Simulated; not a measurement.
# Mg on Zr(0001): change of the work function

How does Mg on the fcc site change the work function of Zr(0001) as the layer fills?

Program: an electronic-structure code. Level of theory: plane-wave DFT, PBE, built-in PAW. Results are calculated unless marked as measured.

This is a report of a sequence of runs, with most program output left out.

## Step 1: Starting point

The cell holds 4 atoms: 4 Zr. Its edges and angles: a = 3.230 Å, b = 3.230 Å, c = 25.718 Å, α = 90.0°, β = 90.0°, γ = 60.0°. Vacuum lies along c.

## Step 2: The clean slab

The bare slab comes first, as the zero from which every change is counted. The two lowest layers are held at bulk places and the upper ones relax. The dipole correction removes the false field that a one-sided slab makes across the periodic vacuum, so each face gets a flat vacuum level of its own.

Input file input.yaml:

```yaml
crystal:
  lattice:
    - [3.23, 0.0, 0.0]
    - [1.615, 2.7972620542, 0.0]
    - [0.0, 0.0, 25.718085]
  atoms:
    - { symbol: Zr, position: [0.6666666667, 0.6666666667, 0.3499482951] }
    - { symbol: Zr, position: [0.0, 0.0, 0.449982765] }
    - { symbol: Zr, position: [0.6666666667, 0.6666666667, 0.550017235] }
    - { symbol: Zr, position: [0.0, 0.0, 0.6500517049] }
kpoints:
  mp_grid: { grid: [12, 12, 1] }
hamiltonian:
  xc: pbe
scf:
  occupations: { method: fermi_dirac, width: 0.1 }
  convergence: { dr2_threshold: 1.0e-08 }
efield:
  axis: 3
  dipole_correction: true
  ramp_position: 0.97
  ramp_width: 0.06
relax:
  f_tol: 0.02
  max_steps: 60
  constraints: [{ sites: [0, 1] }]
output:
  write_potential: true
  write_density: true
  volumetric_format: npy
```

Started as:

```console
dft run input.yaml --threads 4 --pin off --max-ram 16384MiB --backend cpu --events-out ev --progress --plain --runs-dir out
```

Run time: 11 s. Hardware: 4 threads of Arm Neoverse V2, shared host; peak memory 0.57 GiB; 41 s of CPU time.

Step by step:

```csv
step,energy less that of the first step (eV),largest force component (eV/Å)
1,0.0000,0.6086
2,-0.0225,0.4689
3,-0.0383,0.0532
4,-0.0387,0.0081
```

Forces are held to the 6 operations that the run works with; a distortion that breaks them can't arise in this run.

The atoms that moved most (Å):

```csv
atom,dx,dy,dz,length
Zr3,0.000,0.000,0.100,0.100
Zr4,0.000,0.000,-0.033,0.033
```

Numbers from this step:

| Quantity | Value |
| --- | --- |
| energy at zero smearing | -16733.4762 eV |
| work function, upper face | 4.165 eV |
| dipole along the normal | 7.18e-4 e·Å |

Running mean over 2.573 Å of the planar mean; the ramp of the sawtooth is left out. Electron's electrostatic potential energy less the Fermi level against z:

```csv
z (Å),electron's electrostatic potential energy less the Fermi level (eV)
4,4.18
5,4.15
6,3.92
7,2.15
8,-5.14
9,-8.45
10,-8.32
11,-8.29
12,-8.16
13,-7.60
14,-8.25
15,-9.02
16,-9.04
17,-8.19
18,-2.56
19,3.09
20,4.03
21,4.15
22,4.16
```

The relaxation took 4 steps and lowered the energy by 0.039 eV; the largest force on the free atoms ends at 0.0081 eV/Å.

The work function of the upper face is 4.17 eV.

## Step 3: Adsorbate added, k-mesh 4×4×1, coverage 0.111 ML

System of this step: Mg/Zr(0001). The cell holds 37 atoms: 36 Zr and 1 Mg. Cell: a = 9.690 Å, b = 9.690 Å, c = 28.352 Å, α = 90.0°, β = 90.0°, γ = 60.0°. Vacuum lies along c.

The clean slab as it ended is repeated in the plane and the adsorbate is set on one face; the cell's size fixes the coverage, and the k-mesh shrinks with it to keep the sampling density about even. Adsorbate and upper layers relax, since the dipole depends on the height.

Input file input.yaml:

```yaml
crystal:
  lattice:
    - [9.69, 0.0, 0.0]
    - [4.845, 8.3917861626, 0.0]
    - [0.0, 0.0, 28.3522142783]
  atoms:
    - { symbol: Zr, position: [0.2222222222, 0.2222222222, 0.3174355241] }
    - { symbol: Zr, position: [0.0, 0.0, 0.4081760559] }
    - { symbol: Zr, position: [0.2222222222, 0.2222222222, 0.5024284473] }
    - { symbol: Zr, position: [0.0, 0.0, 0.5884765869] }
    - { symbol: Zr, position: [0.2222222222, 0.5555555556, 0.3174355241] }
    - { symbol: Zr, position: [0.0, 0.3333333333, 0.4081760559] }
    - { symbol: Zr, position: [0.2222222222, 0.5555555556, 0.5024284473] }
    - { symbol: Zr, position: [0.0, 0.3333333333, 0.5884765869] }
[... 25 atom lines left out ...]
    - { symbol: Zr, position: [0.6666666667, 0.6666666667, 0.4081760559] }
    - { symbol: Zr, position: [0.8888888889, 0.8888888889, 0.5024284473] }
    - { symbol: Zr, position: [0.6666666667, 0.6666666667, 0.5884765869] }
    - { symbol: Mg, position: [0.1111111111, 0.1111111111, 0.6825644759] }
kpoints:
  mp_grid: { grid: [4, 4, 1] }
hamiltonian:
  xc: pbe
scf:
  occupations: { method: fermi_dirac, width: 0.1 }
  convergence: { dr2_threshold: 1.0e-08 }
efield:
  axis: 3
  dipole_correction: true
  ramp_position: 0.97
  ramp_width: 0.06
relax:
  f_tol: 0.02
  max_steps: 60
  constraints:
    - { sites: [0, 1, 4, 5, 8, 9, 12, 13, 16, 17, 20, 21, 24, 25, 28, 29, 32, 33] }
output:
  write_potential: true
  write_density: true
  volumetric_format: npy
```

Run time: 7.7 min. Hardware: 4 threads; peak memory 9.9 GiB.

The steps of the relaxation:

```csv
step,energy less that of the first step (eV),largest force component (eV/Å)
1,0.0000,0.4974
2,-0.0708,0.3340
3,-0.0975,0.1545
4,-0.1013,0.0150
```

Forces are held to the 6 operations that the run works with; a distortion that breaks them can't arise in this run.

The atoms that moved most (Å):

```csv
atom,dx,dy,dz,length
Mg37,0.000,0.000,-0.240,0.240
Zr24,0.000,0.027,0.063,0.068
Zr20,-0.023,-0.013,0.063,0.068
Zr32,0.023,-0.013,0.063,0.068
Zr31,0.000,0.033,-0.034,0.047
Zr23,0.029,-0.017,-0.034,0.047
Zr35,-0.029,-0.017,-0.034,0.047
Zr8,0.000,-0.003,-0.046,0.046
```

Final coordinates:

```xyz
37
Lattice="9.6900 0.0000 0.0000 4.8450 8.3918 0.0000 0.0000 0.0000 28.3522" Properties=species:S:1:pos:R:3
Zr    3.2300    1.8648    9.0000
Zr    0.0000    0.0000   11.5727
Zr    3.2439    1.8728   14.2102
Zr    0.0022    0.0013   16.6382
Zr    4.8450    4.6621    9.0000
Zr    1.6150    2.7973   11.5727
Zr    4.8408    4.6645   14.2837
Zr    1.6150    2.7947   16.6382
Zr    6.4600    7.4594    9.0000
Zr    3.2300    5.5945   11.5727
Zr    6.4600    7.4434   14.2102
Zr    3.2197    5.6005   16.7245
Zr    6.4600    1.8648    9.0000
Zr    3.2300    0.0000   11.5727
Zr    6.4600    1.8600   14.2837
Zr    3.2278    0.0013   16.6382
Zr    8.0750    4.6621    9.0000
Zr    4.8450    2.7973   11.5727
Zr    8.0792    4.6645   14.2837
Zr    4.8218    2.7839   16.7474
Zr    9.6900    7.4594    9.0000
Zr    6.4600    5.5945   11.5727
Zr    9.7187    7.4428   14.2112
Zr    6.4600    5.6213   16.7474
Zr    9.6900    1.8648    9.0000
Zr    6.4600    0.0000   11.5727
Zr    9.6761    1.8728   14.2102
Zr    6.4600   -0.0119   16.7245
Zr   11.3050    4.6621    9.0000
Zr    8.0750    2.7973   11.5727
Zr   11.3050    4.6953   14.2112
Zr    8.0982    2.7839   16.7474
Zr   12.9200    7.4594    9.0000
Zr    9.6900    5.5945   11.5727
Zr   12.8913    7.4428   14.2112
Zr    9.7003    5.6005   16.7245
Mg    1.6150    0.9324   19.1117
```

Numbers from this step:

```yaml
energy_at_zero_smearing: -152525.2276 eV
work_function_upper_face: 3.672 eV
work_function_lower_face: 4.182 eV
dipole_along_the_normal: 0.2294 e·Å
step_between_the_vacuum_levels: -0.5105 eV
```

Running mean over 2.573 Å of the planar mean; the ramp of the sawtooth is left out. Table of electron's electrostatic potential energy less the Fermi level by z:

z (Å), electron's electrostatic potential energy less the Fermi level (eV) and a bar from the least value:
```
      3.5       4.18 ##############################
      4.0       4.18 ##############################
      4.5       4.17 ##############################
      5.0       4.15 ##############################
      5.5       4.09 ##############################
      6.0       3.92 #############################
      6.5       3.44 ############################
      7.0       2.13 #########################
      7.5      -1.00 ##################
      8.0      -5.12 #########
      8.5      -7.73 ###
      9.0      -8.45 ##
      9.5      -8.42 ##
     10.0      -8.32 ##
     10.5      -8.28 ##
     11.0      -8.29 ##
     11.5      -8.28 ##
     12.0      -8.17 ##
     12.5      -7.83 ###
     13.0      -7.68 ###
     13.5      -7.96 ###
     14.0      -8.26 ##
     14.5      -8.48 #
     15.0      -8.88 #
     15.5      -9.13 
     16.0      -8.89 #
     16.5      -8.60 #
     17.0      -8.20 ##
     17.5      -6.59 ######
     18.0      -3.18 #############
     18.5       0.35 #####################
     19.0       2.13 #########################
     19.5       2.75 ###########################
     20.0       3.02 ###########################
     20.5       3.32 ############################
     21.0       3.54 #############################
     21.5       3.62 #############################
     22.0       3.66 #############################
     22.5       3.67 #############################
     23.0       3.67 #############################
     23.5       3.67 #############################
     24.0       3.67 #############################
     24.5       3.67 #############################
     25.0       3.67 #############################
```

The relaxation took 4 steps and lowered the energy by 0.10 eV; the largest force on the free atoms ends at 0.015 eV/Å.

The covered face has 3.67 eV, -0.49 eV against the clean one; the bare back face has moved by +0.00 eV, a measure of how thin the slab is.

## Step 4: Adsorbate added, k-mesh 6×6×1, coverage 0.25 ML

System of this step: Mg/Zr(0001). The cell holds 17 atoms: 16 Zr and 1 Mg. Its edges and angles: a = 6.460 Å, b = 6.460 Å, c = 28.352 Å, α = 90.0°, β = 90.0°, γ = 60.0°. Vacuum lies along c.

Another coverage, to see how the dipoles act on each other as their distance changes.

Input file input.yaml:

```yaml
crystal:
  lattice:
    - [6.46, 0.0, 0.0]
    - [3.23, 5.5945241084, 0.0]
    - [0.0, 0.0, 28.3522142783]
  atoms:
    - { symbol: Zr, position: [0.3333333333, 0.3333333333, 0.3174355241] }
    - { symbol: Zr, position: [0.0, 0.0, 0.4081760559] }
    - { symbol: Zr, position: [0.3333333333, 0.3333333333, 0.5024284473] }
    - { symbol: Zr, position: [0.0, 0.0, 0.5884765869] }
    - { symbol: Zr, position: [0.3333333333, 0.8333333333, 0.3174355241] }
    - { symbol: Zr, position: [0.0, 0.5, 0.4081760559] }
    - { symbol: Zr, position: [0.3333333333, 0.8333333333, 0.5024284473] }
    - { symbol: Zr, position: [0.0, 0.5, 0.5884765869] }
    - { symbol: Zr, position: [0.8333333333, 0.3333333333, 0.3174355241] }
    - { symbol: Zr, position: [0.5, 0.0, 0.4081760559] }
    - { symbol: Zr, position: [0.8333333333, 0.3333333333, 0.5024284473] }
    - { symbol: Zr, position: [0.5, 0.0, 0.5884765869] }
    - { symbol: Zr, position: [0.8333333333, 0.8333333333, 0.3174355241] }
    - { symbol: Zr, position: [0.5, 0.5, 0.4081760559] }
    - { symbol: Zr, position: [0.8333333333, 0.8333333333, 0.5024284473] }
    - { symbol: Zr, position: [0.5, 0.5, 0.5884765869] }
    - { symbol: Mg, position: [0.1666666667, 0.1666666667, 0.6825644759] }
kpoints:
  mp_grid: { grid: [6, 6, 1] }
hamiltonian:
  xc: pbe
scf:
  occupations: { method: fermi_dirac, width: 0.1 }
  convergence: { dr2_threshold: 1.0e-08 }
efield:
  axis: 3
  dipole_correction: true
  ramp_position: 0.97
  ramp_width: 0.06
relax:
  f_tol: 0.02
  max_steps: 60
  constraints: [{ sites: [0, 1, 4, 5, 8, 9, 12, 13] }]
output:
  dos: { projected: true, e_range: [-8, 4] }
  write_potential: true
  write_density: true
  volumetric_format: npy
  elf: true
```

Wall time 2.2 min (4 threads); peak memory 2.9 GiB; 8.5 min of CPU time.

Relaxation path:

```csv
step,energy less that of the first step (eV),largest force component (eV/Å)
1,0.0000,0.5388
2,-0.0828,0.3762
3,-0.1111,0.2205
4,-0.1190,0.0459
5,-0.1187,0.0273
6,-0.1197,0.0036
```

Relaxation step 5 was tried and not accepted.

Forces are held to the 6 operations that the run works with; a distortion that breaks them can't arise in this run.

The atoms that moved most (Å):

```csv
atom,dx,dy,dz,length
Mg17,0.000,0.000,-0.222,0.222
Zr16,0.000,0.000,0.176,0.176
Zr15,0.000,0.000,-0.105,0.105
Zr3,0.014,0.008,0.003,0.017
Zr7,0.000,-0.016,0.003,0.017
Zr11,-0.014,0.008,0.003,0.017
Zr8,0.000,0.015,-0.004,0.016
Zr4,-0.013,-0.008,-0.004,0.016
```

The relaxed structure:

```
Zr Mg
1.0
     6.46000    0.00000    0.00000
     3.23000    5.59452    0.00000
     0.00000    0.00000   28.35221
Zr Mg
16 1
Direct
  0.33333 0.33333 0.31744
  0.00000 0.00000 0.40818
  0.33481 0.33481 0.50253
  0.99862 0.99862 0.58835
  0.33333 0.83333 0.31744
  0.00000 0.50000 0.40818
  0.33481 0.83039 0.50253
  0.99862 0.50277 0.58835
  0.83333 0.33333 0.31744
  0.50000 0.00000 0.40818
  0.83039 0.33481 0.50253
  0.50277 0.99862 0.58835
  0.83333 0.83333 0.31744
  0.50000 0.50000 0.40818
  0.83333 0.83333 0.49871
  0.50000 0.50000 0.59470
  0.16667 0.16667 0.67473
```

Numbers from this step:

```yaml
energy_at_zero_smearing: -68857.7807 eV
work_function_upper_face: 3.176 eV
dipole_along_the_normal: 0.2009 e·Å
step_between_the_vacuum_levels: -1.006 eV
```

The density of states has structure finer than the step of the table below, so its rows give means over 0.25 eV, whole bins alone (the curve runs from -8 to 1.08 eV). Peaks (eV: height): -1.140: 39.3, -0.990: 54.5, -0.810: 62.5, 0.210: 47.4, 0.270: 39.6, 0.780: 41.4, 1.020: 44.5.

Table of density of states by energy, zero at the Fermi level; means over each step:

```csv
energy (eV),density of states (states/eV a cell)
-5.50,0
-5.25,0.296
-5.00,1.10
-4.75,1.20
-4.50,1.48
-4.25,2.53
-4.00,3.38
-3.75,2.97
-3.50,3.71
-3.25,7.31
-3.00,5.18
-2.75,14.8
-2.50,16.0
-2.25,20.4
-2.00,24.7
-1.75,18.2
-1.50,17.1
-1.25,19.2
-1.00,26.7
-0.75,29.0
-0.50,13.0
-0.25,23.1
0.00,25.2
0.25,30.8
0.50,29.6
0.75,30.8
```

Projected DOS per atom over height of the atomic layer and energy from the Fermi level. Layers: Zr4 Zr4 Zr4 Zr4 Mg from below.

Ten even steps from '0' (0.00 states/eV) to '9' (2.23 states/eV), each cell a mean:
```
88781
95681
95581
74460
67660
65560
34442
56652
35541
23322
11111
00010
00000
00000
00000
00000
00000
00000
00000
00000
00000
00000
```
Columns: height of the atomic layer (Å) from 9 to 19.1; rows upwards: energy from the Fermi level (eV) from -7.96 to 1.04.

Valence density in the ca plane at fractional y = 0.000, with atoms of Zr within 0.2 Å of it. It is the smooth field of the valence electrons, not physical close to the nuclei.

Ten steps, logarithmic in the rise over the least value, from '0' (0.0 e/Å³) to '9' (3.9 e/Å³), each cell a mean:
```
34799985333333447999852111000000000000000000
34588864333443345898642110000000000000000000
33455543334544334555432100000000000000000000
33333333345654333333321100000000000000000000
33333333345654333333321100000000000000000000
33455543334544334565432100000000000000000000
34689864333443345898742110000000000000000000
34799985333333447999852111000000000000000000
35899985333333447999963211100000000000000000
34799975333333346999853221110000000000000000
33467753333444334677533222111000000000000000
33344433334554333444333322211000000000000000
33333333334665433333333333211000000000000000
33344433334554333444333322211000000000000000
33467753333444334677533222111000000000000000
34799975333333346999853221110000000000000000
35899986333333457999963211100000000000000000
```
Columns run along c (16.0 Å, from fractional 0.35 to 0.92 of the cell), rows up along a (6.5 Å). Atoms in or near the plane, at fractional coordinates: Zr at (0.41, 0.00), Zr at (0.59, 0.00), Zr at (0.41, 0.50), Zr at (0.59, 0.50).

Electrostatic potential energy in the ca plane at fractional y = 0.000, with atoms of Zr within 0.2 Å of it. With pseudopotentials it is smooth inside the atoms' cores, unlike the true potential.

Values in eV, 9 rows by 16 columns, each cell a mean:
```
 -4 -48 -20   3   3  -1 -45 -27   4   7   7   7   7   7   7   7
  2  -5   0  -1  -6   2  -4  -1   6   7   7   7   7   7   7   7
  3   0   2  -2  -9   2   0   2   6   7   7   7   7   7   7   7
 -2 -38 -15   2   2   0 -36 -20   5   7   7   7   7   7   7   7
 -6 -59 -28   4   5  -2 -55 -36   3   5   6   6   6   7   7   7
  0 -24  -8   2  -1   1 -21 -11   2   1   4   6   6   6   7   7
  3   1   3  -1 -10   2   2   3   1  -3   3   6   6   6   7   7
  1 -13  -3   1  -4   1 -11  -5   2   0   4   6   6   6   7   7
 -6 -56 -26   4   4  -2 -52 -33   3   5   6   6   6   7   7   7
```
Columns run along c (16.0 Å, from fractional 0.35 to 0.92 of the cell; values clipped at the 3rd and 97th percentile), rows up along a (6.5 Å). Atoms in or near the plane, at fractional coordinates: Zr at (0.41, 0.00), Zr at (0.59, 0.00), Zr at (0.41, 0.50), Zr at (0.59, 0.50).

ELF in the ca plane at fractional y = 0.000, with atoms of Zr within 0.2 Å of it. It is the smooth field of the valence electrons, not physical close to the nuclei.

Ten even steps from '0' (0.00) to '9' (0.78), each cell a mean:
```
42795893367778637957941133433210000000000000
42489952343334423899621222211000000000000000
33223322322222332243222322110000000000000000
25432245313542244322344432100000000000000000
25432244313542244322344432100000000000000000
33234322322222332343222322110000000000000000
42489952343334423899621222211000000000000000
42795893367678637957941133433211000000000000
53882694378889637836951246666532100000000000
42698973355456525999832467788764210000000000
32257632332222332576324653479986310000000000
34322224322332233222247521138997421000000000
25532245422552245433468510027997521000000000
34322224322332233222247520138997421000000000
32257632332222322576324653479986310000000000
42699973355456525999832467788764210000000000
53882694378889638825951246666532100000000000
```
Columns run along c (16.0 Å, from fractional 0.35 to 0.92 of the cell), rows up along a (6.5 Å). Atoms in or near the plane, at fractional coordinates: Zr at (0.41, 0.00), Zr at (0.59, 0.00), Zr at (0.41, 0.50), Zr at (0.59, 0.50).

The relaxation took 6 steps and lowered the energy by 0.12 eV; the largest force on the free atoms ends at 0.0036 eV/Å.

By hand: a sheet of dipoles makes a step −p/(ε₀A) in the electron's potential. With e/ε₀ = 180.95 V·Å, p = 0.2009 e·Å and A = 36.14 Å², that is −180.95 × (0.2009) / 36.14 = -1.006 eV, and the two vacuum levels of the run differ by -1.006 eV.

The covered face has 3.18 eV, -0.99 eV against the clean one; the bare back face has moved by +0.00 eV, a measure of how thin the slab is.

(Part 1 of 2 ends here.)

[Logs are printed without paths, hosts, clocks, repeated set-up lines and the standing remarks that a program may print on its own settings, such as how far it seeks lower states.]

[Hosts, paths, dates, database ids (printed as entryN), source tags and the programs' standing remarks are cut or masked in the printed files.]

[Maps of the electrostatic potential energy from the program leave out the sawtooth potential of an applied field or a dipole correction, so their vacuum need not be flat; planar profiles and work functions include it.]

[The density of states shown here was stored with 400 of the rows of the run's finer table, so its peaks can read low, often by over a quarter, or be missed, and its means over a window can be off by a tenth or more.]
